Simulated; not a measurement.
# NaNF6 (built on the sites of a database entry of NaSbF6): phonon inputs changed, part 2 of 2

Wanted: the effect of changed and faulty phonon settings on NaNF6 (built on the sites of a database entry of NaSbF6).

DFT PBEsol, scalar-relativistic, plane waves, PAW.

So far. Step 2 (Linear response at the zone centre): Before it was imposed, the acoustic sum rule was missed by 2.3e-4 eV/Å² and the charge sum rule by 0.0031 e. Small misses are needed for a sound result but don't prove that mesh and cutoff are converged. The lowest optical mode is imaginary, 69.9i cm⁻¹, so the energy falls along it.

The structure was built from a prototype and need not be the compound's stable phase.

### Step 3. The dispersion

Stability and thermal properties need the whole zone. Linear response on a 2×2×2 q mesh gives force constants as far as a supercell of that size would, and the tensors from the zone-centre run are typed in so that the long-range dipole term is interpolated apart.

File input.yaml:

```yaml
crystal:
  lattice:
    - [0.0, 3.8883187031, 3.8883187031]
    - [3.8883187031, 0.0, 3.8883187031]
    - [3.8883187031, 3.8883187031, 0.0]
  atoms:
    - { symbol: Na, position: [0.5, 0.5, 0.5] }
    - { symbol: "N", position: [0.0, 0.0, 0.0] }
    - { symbol: F, position: [0.8001369953, 0.1998630047, 0.1998630047] }
    - { symbol: F, position: [0.1998630047, 0.8001369953, 0.1998630047] }
    - { symbol: F, position: [0.1998630047, 0.8001369953, 0.8001369953] }
    - { symbol: F, position: [0.8001369953, 0.1998630047, 0.8001369953] }
    - { symbol: F, position: [0.1998630047, 0.1998630047, 0.8001369953] }
    - { symbol: F, position: [0.8001369953, 0.8001369953, 0.1998630047] }
kpoints:
  mp_grid: { grid: [6, 6, 6] }
hamiltonian:
  xc: pbesol
scf:
  occupations: { method: fixed }
output:
  eigenvalues: true
phonons:
  method: dfpt
  qmesh: [2, 2, 2]
  temperatures: { t_max: 1000, t_step: 50 }
  qpath:
    path:
      - [[0.0, 0.0, 0.0], [0.5, 0.0, 0.5], [0.625, 0.25, 0.625]]
      - [[0.375, 0.375, 0.75], [0.0, 0.0, 0.0], [0.5, 0.5, 0.5], [0.5, 0.25, 0.75], [0.5, 0.0, 0.5]]
    npoints: 10
  non_analytic_term:
    high_frequency_dielectric_tensor: [[1.9293, 0.0, 0.0], [0.0, 1.9293, 0.0], [0.0, 0.0, 1.9293]]
    born_effective_charges:
      - { species: Na, tensor: [[1.2919, 0.0, 0.0], [0.0, 1.2919, 0.0], [0.0, 0.0, 1.2919]] }
      - { species: "N", tensor: [[3.3514, 0.0, 0.0], [0.0, 3.3514, 0.0], [0.0, 0.0, 3.3514]] }
      - { species: F, tensor: [[-1.6037, 0.0, 0.0], [0.0, -0.359, 0.0], [0.0, 0.0, -0.359]] }
      - { species: F, tensor: [[-0.359, 0.0, 0.0], [0.0, -1.6037, 0.0], [0.0, 0.0, -0.359]] }
      - { species: F, tensor: [[-1.6037, 0.0, 0.0], [0.0, -0.359, 0.0], [0.0, 0.0, -0.359]] }
      - { species: F, tensor: [[-0.359, 0.0, 0.0], [0.0, -1.6037, 0.0], [0.0, 0.0, -0.359]] }
      - { species: F, tensor: [[-0.359, 0.0, 0.0], [0.0, -0.359, 0.0], [0.0, 0.0, -1.6037]] }
      - { species: F, tensor: [[-0.359, 0.0, 0.0], [0.0, -0.359, 0.0], [0.0, 0.0, -1.6037]] }
    source: "zone-centre run at this cell"
```

Launch:

```sh
dft run input.yaml --threads 8 --pin off --max-ram 14336MiB --backend cpu --events-out ev --progress --plain --runs-dir out
```

Numbers of over 12 decimals in the logs are rounded to 6 here.

What it wrote:

```text
Warning: phonons: the dynamical matrix that this run interpolates holds no multipole term above the dipole-dipole one, and a site of this crystal is no centre of inversion, so its interpolated transverse optical and acoustic branches and sound speeds can stay off near Gamma, and the density of states and the thermodynamics with them. What a run solves at a wave vector of phonons.qpoints, Gamma apart, where the deck admits one, is free of this, and under fd what a larger phonons.supercell samples
[...]
Crystal: 8 atoms, lattice volume = 117.575 Å³
Basis set: ecut = 420 eV, 2277 PW (Γ), exchange–correlation on 80×80×80 points (8 copies of the dense FFT grid, shifted against one another)
Bands: 36, of which v1, the nominal top of the filled ones, is band 28 counted from 1 (27 counted from 0)
Symmetry: 48 space group operations
k-points: 16 of 216
[...]
SCF iter   1: F=—  HF=-6645.604632 eV  |F-HF|=—  |Δ(HF+E_count)|=         —  Δρ=9.05e-3  dr2=3.63e-2  ethr=1.77e-3  ⟨swp⟩=4.0  Hψ=2115  notcnv=0  defer=65
[...]
SCF iter  11: F=-6645.595447 eV  HF=-6645.595447 eV  |F-HF|=3.64e-12  |Δ(HF+E_count)|=  1.18e-11  Δρ=3.42e-8  dr2=6.60e-13  ethr=1.00e-12  ⟨swp⟩=5.0  Hψ=2180  notcnv=0
SCF 1 converged in 11 iterations: F = -6645.595447 eV  dr2 = 6.60e-13
[...]
NSCF: frozen V_eff on 16 k-points
[...]
DFPT response loops at q = (0, 0, 0) (fractional): preconditioner auto → none (the input reference at scf.mixing.eps_inf says where Resta's filter doesn't serve); β = 0.50; Broyden in place of MSR1
[...]
SCF converged after 11 iterations
Free energy (F): -6645.595447 eV
[...]
Internal energy: -6645.595447 eV  (E = F + TS)
E sigma→0 (E₀):  -6645.595447 eV
Fermi energy:    -1.940786 eV
[...]
--- Band table (eV; the first three rows and the last of 16) ---
  k-point 0: bands = [... 24 lower, -2.9917, -1.9408, -1.9408, -1.9408, -0.0626, 3.6983, 3.6983, 3.6983, ... 4 higher]
  k-point 1: bands = [... 24 lower, -2.9760, -1.9739, -1.9739, -1.9596, 0.0698, 3.6039, 3.7580, 3.7580, ... 4 higher]
  k-point 2: bands = [... 24 lower, -2.9431, -2.0373, -2.0373, -1.9988, 0.3337, 3.4077, 3.8760, 3.8760, ... 4 higher]
  k-point 15: bands = [... 24 lower, -3.0694, -2.1779, -2.1149, -1.9991, 0.5453, 3.7505, 3.8463, 3.8951, ... 4 higher]
--- Phonons (Γ-DFPT): 4 representative perturbations + reference (Σ response iterations 16) ---
  ASR residual: 2.456e-4 → 0.000e0 eV/Å²; symmetrization residual: 2.911e-6 eV/Å²
[...]
--- Phonons (arbitrary-q DFPT): 3 irreducible q on the 2×2×2 mesh ---
  q = [0.0000, 0.0000, 0.0000] (star 1, of the zone-centre solve; hermiticity 3.19e-7, symmetrization 1.02e-13): -69.87 -69.87 -69.87 0.00 0.00 0.00 105.37 105.37 105.37 308.18 308.18 308.18 322.01 322.01 346.72 346.72 346.72 465.17 465.17 465.17 617.17 691.24 691.24 691.24
  q = [0.0000, 0.0000, -0.5000] (star 4, 4 solved perturbations in 316 linear systems a pass and spin channel, the states on 112 of 216 k-point pairs; hermiticity 2.71e-7, symmetrization 1.20e-13): -69.44 -69.44 -67.47 42.05 42.05 77.74 127.46 127.46 173.79 307.56 308.68 308.68 319.96 319.96 338.00 338.00 461.29 464.39 464.39 464.80 618.05 676.25 676.25 781.42
[...]
sum rule: each row above includes the acoustic sum rule's correction from the zone centre's row sums; it moved no ω² by more than (1.70 cm⁻¹)²
  mesh force constants: q→R imaginary residual 2.45e-17; ASR residual 2.456e-4 → 0.000e0 eV/Å²; symmetrization residual 2.132e-14 eV/Å²
  interpolated dispersion: 63 rows × 24 modes
  density of states and harmonic sums: on the 14×14×14 q-mesh, interpolated from the force constants of a 2×2×2 supercell (with the dipole–dipole term of supplied tensors)
  largest difference from the sums on the solved wave vectors: F 4.06e-1 eV, S 5.30e-4 and C_V 1.23e-4 eV/K
  zero-point energy: 0.457766 eV/cell   skipped modes (ω ≤ 0): 331, of them read as no rigid motion or as one in doubt: 328 (3.069e0 modes/cell left out, lowest -69.87 cm⁻¹)   left out of the sums: 1.28e-1 of the cell's modes: C_V's classical limit lies that fraction below 3 k_B per atom; for a crystal, a wire or a layer, F and S can be off by more, and a phonons.interpolated_qmesh denser along its periods is the remedy for the sampling
```

Run time: 60 s. Hardware: 8 threads of Arm Neoverse V2, shared host; peak memory 1.4 GiB; 7.4 min of CPU time.

Numbers from this step:

```yaml
sum_rule_residual_before_enforcement: 2.46e-4 eV/Å²
lowest_frequency_on_the_path: -69.87 cm⁻¹
highest_frequency_on_the_path_or_at_a_solved_wavevector: 783.5 cm⁻¹
lowest_mode_on_the_q_mesh_acoustic_modes_at_gamma_apart: -69.87 cm⁻¹
```

Frequencies (cm⁻¹) solved at each irreducible wavevector; negative means imaginary. Frequencies by wavevector, by row:

| q in reciprocal lattice units | star | mode 1 | mode 2 | mode 3 | mode 4 | mode 22 | mode 23 | mode 24 |
| --- | --- | --- | --- | --- | --- | --- | --- | --- |
| 0 0 0 | 1 | -69.9 | -69.9 | -69.9 | 0 | 691.2 | 691.2 | 691.2 |
| 0 0 -0.5 | 4 | -69.4 | -69.4 | -67.5 | 42 | 676.2 | 676.2 | 781.4 |
| 0 -0.5 -0.5 | 3 | -69.6 | -63.8 | -63.8 | -15.1 | 696.6 | 696.6 | 715.9 |

Symmetry leaves 3 wavevectors to solve. The lowest mode among them, the acoustic zeros apart, lies at Γ and is imaginary, 69.9i cm⁻¹, so the energy falls along it.

### Step 4. Test: three SCF iterations

The change under test: three SCF iterations. The ground state may not be reached. Against the base run the input also has no typed dielectric and Born tensors and no q mesh.

input.yaml, the sections that differ from step 3:

```yaml
scf:
  occupations: { method: fixed }
  max_iter: 3
phonons:
  method: dfpt
# crystal, kpoints, hamiltonian, output: as in step 3
```

What it wrote:

```text
zone centre: on kpoints.mp_grid the ground state, and the responses unless they are solved on pairs of k-points, stand on 46 of the mesh's 216 k-points, reduced under 4 symmetry operations, with k and −k counted as one. Each operation leaves every solved displacement unchanged or reverses it
Engine: dft, aarch64-unknown-linux-gnu
Pseudopotentials: kind: paw
Pseudopotential: Na, paw, valence charge 9, recommended cutoff 420 eV (normal), Na.paw
Pseudopotential: N, paw, valence charge 5, recommended cutoff 420 eV (normal), N.paw
Pseudopotential: F, paw, valence charge 7, recommended cutoff 420 eV (normal), F.paw
Functional definition: PBEsol
  exchange = pbesol_x
  correlation = pbesol_c
Crystal: 8 atoms, lattice volume = 117.575 Å³
Basis set: ecut = 420 eV, 2277 PW (Γ), exchange–correlation on 80×80×80 points (8 copies of the dense FFT grid, shifted against one another)
Bands: 36, of which v1, the nominal top of the filled ones, is band 28 counted from 1 (27 counted from 0)
Symmetry: 48 space group operations
k-points: 46 of 216 (irreducible under 4 space group operations, time reversal used)
Non-local potential: Na, projectors of the file, l = 0: 3, l = 1: 2, l = 2: 1
Non-local potential: N, projectors of the file, l = 0: 2, l = 1: 2, l = 2: 1
Non-local potential: F, projectors of the file, l = 0: 2, l = 1: 2, l = 2: 1
PAW form: soft (Blöchl's): semilocal exchange-correlation on the pseudo side does not see the compensation charge
PAW frozen core: Na, regenerated for the run's functional, and the local potential with it (the file was generated under x = pbe(κ = 0.804, μ = 0.219515), c = pbe(β = 0.066725))
PAW frozen core: N, regenerated for the run's functional, and the local potential with it (the file was generated under x = pbe(κ = 0.804, μ = 0.219515), c = pbe(β = 0.066725))
PAW frozen core: F, regenerated for the run's functional, and the local potential with it (the file was generated under x = pbe(κ = 0.804, μ = 0.219515), c = pbe(β = 0.066725))
PAW one-centre angular grid: Na, 110 points (default); XC on 64 Gauss nodes
PAW one-centre angular grid: N, 110 points (default); XC on 64 Gauss nodes
PAW one-centre angular grid: F, 110 points (default); XC on 64 Gauss nodes
Initial density: superposition of atomic densities (neutral atoms: chi_scale 0, normalization atom), corrected by the library's trained network
Initial wavefunctions: pseudopotential atomic-orbital guess
Functional: x = pbesol(κ = 0.804, μ = 0.123457), c = pbesol(β = 0.046)
SCF iter   1: F=—  HF=-6645.604547 eV  |F-HF|=—  |Δ(HF+E_count)|=         —  Δρ=9.10e-3  dr2=3.69e-2  ethr=1.77e-3  ⟨swp⟩=7.9  Hψ=15176  notcnv=0
preconditioner: auto → Resta (q_TF=auto, 2.411 Å⁻¹)  ε∞=3.1  [insulator: Δε(μ)=1.841 eV  Ē_g=17.303 eV  n_scr=26 (ndim 8)  ℏωp=25.2 eV  f_vac=0.362  ε∞_Penn≈3.1]
SCF iter   2: F=—  HF=-6645.595318 eV  |F-HF|=—  |Δ(HF+E_count)|=   9.23e-3  Δρ=3.19e-3  dr2=4.47e-3  ethr=6.58e-5  ⟨swp⟩=5.0  Hψ=8530  notcnv=0
SCF iter   3: F=—  HF=-6645.595531 eV  |F-HF|=—  |Δ(HF+E_count)|=   2.14e-4  Δρ=1.16e-3  dr2=1.61e-3  ethr=7.99e-6  ⟨swp⟩=4.0  Hψ=8467  notcnv=0
Error: did not converge after 3 iterations: dr2 = 1.61e-3 (threshold 1.00e-10), under the density mixer `msr1`, which `scf.mixing.algorithm: auto` chose by the deck's other keys (type `scf.mixing.algorithm: msr1` to keep it); at k-index 0, counted from 0 in this SCF's own list of k-points, the highest band that the last eigensolve's fill by count filled, -1.943024 eV, and the lowest that it left empty, -0.079140 eV,  [...]
```

Elapsed: 1.2 s, on 8 threads; peak memory 0.54 GiB.

No converged result was reached; the numbers in the log don't describe the system.

The program's message: “did not converge after 3 iterations: dr2 = 1.61e-3 (threshold 1.00e-10), under the density mixer `msr1`, which `scf.mixing.algorithm: auto` chose by the deck's other keys (type `scf.mixing.algorithm: …”

The fault put into the input: too few SCF iterations.

### Step 5. Test: no field response

The change under test: no field response. 

The program solved the field response by itself, so the dipole term is present after all.

Edit input.yaml of step 4 so:

```diff
@@ -20,3 +20,2 @@
   occupations: { method: fixed }
-  max_iter: 3
 output:
@@ -25 +24,8 @@
   method: dfpt
+  qmesh: [2, 2, 2]
+  temperatures: { t_max: 1000, t_step: 50 }
+  qpath:
+    path:
+      - [[0.0, 0.0, 0.0], [0.5, 0.0, 0.5], [0.625, 0.25, 0.625]]
+      - [[0.375, 0.375, 0.75], [0.0, 0.0, 0.0], [0.5, 0.5, 0.5], [0.5, 0.25, 0.75], [0.5, 0.0, 0.5]]
+    npoints: 10
```

What it wrote:

```text
[...]
Crystal: 8 atoms, lattice volume = 117.575 Å³
Basis set: ecut = 420 eV, 2277 PW (Γ), exchange–correlation on 80×80×80 points (8 copies of the dense FFT grid, shifted against one another)
Bands: 36, of which v1, the nominal top of the filled ones, is band 28 counted from 1 (27 counted from 0)
Symmetry: 48 space group operations
k-points: 16 of 216
[...]
SCF iter   1: F=—  HF=-6645.604632 eV  |F-HF|=—  |Δ(HF+E_count)|=         —  Δρ=9.05e-3  dr2=3.63e-2  ethr=1.77e-3  ⟨swp⟩=4.0  Hψ=2115  notcnv=0  defer=65
[...]
SCF iter  11: F=-6645.595447 eV  HF=-6645.595447 eV  |F-HF|=3.64e-12  |Δ(HF+E_count)|=  1.18e-11  Δρ=3.42e-8  dr2=6.60e-13  ethr=1.00e-12  ⟨swp⟩=5.0  Hψ=2180  notcnv=0
SCF 1 converged in 11 iterations: F = -6645.595447 eV  dr2 = 6.60e-13
[...]
k-points: 30 of 216 (irreducible under 8 space group operations, time reversal used)
[...]
iter 1 solved again at ethr=1.36e-8 eV; its pass at ethr=3.10e-3 eV (dr2=7.63e-6 eV) is discarded
SCF iter   1: F=—  HF=-6645.595444 eV  |F-HF|=—  |Δ(HF+E_count)|=         —  Δρ=1.50e-7  dr2=1.02e-11  ethr=1.36e-8  ⟨swp⟩=3.2  Hψ=6933  notcnv=0  defer=174
eigensolver tolerance schedule: the retry pair's looser diagonalisation over-reported the residual by 747202.47 of it (diagonalisation noise at an unbounded share of the residual, at the tolerance the schedule requests for it); recorded, not acted on — ethr = c·dr2/N_el stays at c = 1.0e-1
[...]
SCF iter   2: F=—  HF=-6645.595447 eV  |F-HF|=—  |Δ(HF+E_count)|=   2.50e-6  Δρ=1.18e-7  dr2=7.38e-12  ethr=1.00e-12  ⟨swp⟩=9.9  Hψ=4452  notcnv=0
SCF iter   3: F=-6645.595447 eV  HF=-6645.595447 eV  |F-HF|=0.00e0  |Δ(HF+E_count)|=  3.64e-12  Δρ=4.80e-8  dr2=1.22e-12  ethr=1.00e-12  ⟨swp⟩=1.0  Hψ=2164  notcnv=0
SCF 2 converged in 3 iterations: F = -6645.595447 eV  dr2 = 1.22e-12
[...]
SCF converged after 11 iterations
Free energy (F): -6645.595447 eV
[...]
Internal energy: -6645.595447 eV  (E = F + TS)
E sigma→0 (E₀):  -6645.595447 eV
Fermi energy:    -1.940786 eV
[...]
--- Band table (eV; the first three rows and the last of 16) ---
  k-point 0: bands = [... 24 lower, -2.9917, -1.9408, -1.9408, -1.9408, -0.0626, 3.6983, 3.6983, 3.6983, ... 4 higher]
  k-point 1: bands = [... 24 lower, -2.9760, -1.9739, -1.9739, -1.9596, 0.0698, 3.6039, 3.7580, 3.7580, ... 4 higher]
  k-point 2: bands = [... 24 lower, -2.9431, -2.0373, -2.0373, -1.9988, 0.3337, 3.4077, 3.8760, 3.8760, ... 4 higher]
  k-point 15: bands = [... 24 lower, -3.0694, -2.1779, -2.1149, -1.9991, 0.5453, 3.7505, 3.8463, 3.8951, ... 4 higher]
[...]
ASR residual: 2.456e-4 → 0.000e0 eV/Å²; symmetrization residual: 2.911e-6 eV/Å²
[...]
Unit cell's response to a homogeneous field, on a k mesh of 6×6×6: 1 representative field direction (Σ response iterations 8)
  ε∞ (high-frequency dielectric tensor):
        1.929012     0.000000     0.000000
        0.000000     1.929012    -0.000000
       -0.000000     0.000000     1.929012
  ε⁰ (static dielectric tensor): not given — the deck does not say what the cell's rigid motions are, and on a molecule in a box or a wire the rigid rotations would enter the sum over the modes at Γ. For a crystal or a slab, whose only rigid motions are the translations, set phonons.rigid_motions: translations.
  Born effective charges Z* (e; rows j = field, columns β = displacement):
    site 0:
         1.29230    0.00000    0.00000
         0.00000    1.29230    0.00000
         0.00000    0.00000    1.29230
    site 1:
         3.35106    0.00000    0.00000
        -0.00000    3.35106    0.00000
         0.00000    0.00000    3.35106
    site 2:
        -1.60350   -0.00000    0.00000
        -0.00000   -0.35909    0.00000
        -0.00000    0.00000   -0.35909
    site 3:
        -0.35909    0.00000    0.00000
         0.00000   -1.60350    0.00000
         0.00000    0.00000   -0.35909
    site 4:
        -1.60350    0.00000    0.00000
         0.00000   -0.35909    0.00000
        -0.00000    0.00000   -0.35909
    site 5:
        -0.35909   -0.00000    0.00000
        -0.00000   -1.60350    0.00000
         0.00000   -0.00000   -0.35909
    site 6:
        -0.35909    0.00000    0.00000
         0.00000   -0.35909   -0.00000
         0.00000    0.00000   -1.60350
    site 7:
        -0.35909    0.00000   -0.00000
         0.00000   -0.35909    0.00000
        -0.00000    0.00000   -1.60350
  Z* charge neutrality: 1.589e-5 e pre-enforcement
  k-mesh period / interband length: 33.0 Å / 0.94 Å = 35.09 at k = (0.0000, 0.1667, -0.1667), direct gap 2.222 eV — 14 or more, which is no proof of convergence
  optical modes at Γ without the LO–TO term, one row a degenerate level:
      ω (cm⁻¹)  modes    IR ((D/Å)²/amu)
        -69.87      3             0.0000
        105.37      3            17.1040
        308.18      3             0.0000
        322.01      2             0.0000
        346.72      3            33.8172
        465.17      3             0.0000
        617.17      1             0.0000
        691.24      3            30.2084
  optical modes at Γ + LO–TO along q̂ = [1.0000, 0.0000, 0.0000]:
      ω (cm⁻¹)  modes    IR ((D/Å)²/amu)
        -69.87      3             0.0000
        105.37      2            11.4027
        182.10      1             0.8530
        308.18      3             0.0000
        322.01      2             0.0000
[...]
optical modes at Γ + LO–TO along q̂ = [0.0000, 1.0000, 0.0000]:
      ω (cm⁻¹)  modes    IR ((D/Å)²/amu)
[...]
783.46      1            18.6477
  optical modes at Γ + LO–TO along q̂ = [0.0000, 0.0000, 1.0000]:
      ω (cm⁻¹)  modes    IR ((D/Å)²/amu)
        -69.87      3             0.0000
        105.37      2            11.4027
        182.10      1             0.8530
        308.18      3             0.0000
        322.01      2             0.0000
        346.72      2            22.5448
        465.17      3             0.0000
        465.26      1             7.5425
        617.17      1             0.0000
        691.24      2            20.1389
        783.46      1            18.6477
--- Phonons (arbitrary-q DFPT): 3 irreducible q on the 2×2×2 mesh ---
[...]
interpolated dispersion: 63 rows × 24 modes
[...]
```

The job ended after 55 s (8 threads; peak memory 1.4 GiB; 6.9 min of CPU time).

This step gave:

```
miss of the charge sum rule : 1.59e-5 e
```

Frequencies (cm⁻¹) solved at each irreducible wavevector; negative means imaginary. Frequencies by wavevector, by row:

| q in reciprocal lattice units | star | mode 1 | mode 2 | mode 3 | mode 4 | mode 22 | mode 23 | mode 24 |
| --- | --- | --- | --- | --- | --- | --- | --- | --- |
| 0 0 0 | 1 | -69.9 | -69.9 | -69.9 | 0 | 691.2 | 691.2 | 691.2 |
| 0 0 -0.5 | 4 | -69.4 | -69.4 | -67.5 | 42 | 676.2 | 676.2 | 781.4 |
| 0 -0.5 -0.5 | 3 | -69.6 | -63.8 | -63.8 | -15.1 | 696.6 | 696.6 | 715.9 |

Without the LO-TO term. Patterns of degenerate modes are one choice out of their space. Modes at Γ, with each element's share of the kinetic energy (negative means imaginary):

| mode | frequency (cm⁻¹) | symmetry | Na % | N % | F % |
| --- | --- | --- | --- | --- | --- |
| 1 | -69.9 | T1g | 0 | 0 | 100 |
| 2 | -69.9 | T1g | 0 | 0 | 100 |
| 3 | -69.9 | T1g | 0 | 0 | 100 |
| 4 | 0.0 | acoustic | 15 | 9 | 75 |
| 5 | 0.0 | acoustic | 15 | 9 | 75 |
| 6 | 0.0 | acoustic | 15 | 9 | 75 |
| 7 | 105.4 | T1u | 81 | 0 | 19 |
| 8 | 105.4 | T1u | 81 | 0 | 19 |
| 9 | 105.4 | T1u | 81 | 0 | 19 |
| 10 | 308.2 | T2u | 0 | 0 | 100 |
| 11 | 308.2 | T2u | 0 | 0 | 100 |
| 12 | 308.2 | T2u | 0 | 0 | 100 |
| 13 | 322.0 | Eg | 0 | 0 | 100 |
| 14 | 322.0 | Eg | 0 | 0 | 100 |
| 15 | 346.7 | T1u | 3 | 22 | 75 |
| 16 | 346.7 | T1u | 3 | 22 | 75 |
| 17 | 346.7 | T1u | 3 | 22 | 75 |
| 18 | 465.2 | T2g | 0 | 0 | 100 |
| 19 | 465.2 | T2g | 0 | 0 | 100 |
| 20 | 465.2 | T2g | 0 | 0 | 100 |
| 21 | 617.2 | A1g | 0 | 0 | 100 |
| 22 | 691.2 | T1u | 1 | 69 | 30 |
| 23 | 691.2 | T1u | 1 | 69 | 30 |
| 24 | 691.2 | T1u | 1 | 69 | 30 |

With no field response the modes on the same q mesh, paired by rank, move by less than 0.1 cm⁻¹.

### Step 6. Outcome

```
highest optical mode at the zone centre (no LO-TO term), base              : 691 cm⁻¹
lowest optical zone-centre mode, base                                      : -69.9 cm⁻¹
highest optical mode at the zone centre (no LO-TO term), no field response : 691 cm⁻¹
lowest optical zone-centre mode, no field response                         : -69.9 cm⁻¹
```

What this shows: With three SCF iterations the run did not converge: too few SCF iterations. With no field response the modes on the same q mesh, paired by rank, move by less than 0.1 cm⁻¹. The base run itself has imaginary modes: it ran to its end, but the structure is not a minimum. The program warns that the interpolation holds no quadrupole term, so branches close to Γ can be off in this crystal. The starting cell was built on a prototype and not taken from a measurement, so the phase need not exist. These are harmonic frequencies at zero temperature: anharmonic shifts, linewidths and thermal expansion are left out.

[Logs are printed without paths, hosts, clocks, repeated set-up lines and the standing remarks that a program may print on its own settings, such as how far it seeks lower states.]

[Hosts, paths, dates, database ids (printed as entryN), source tags and the programs' standing remarks are cut or masked in the printed files.]
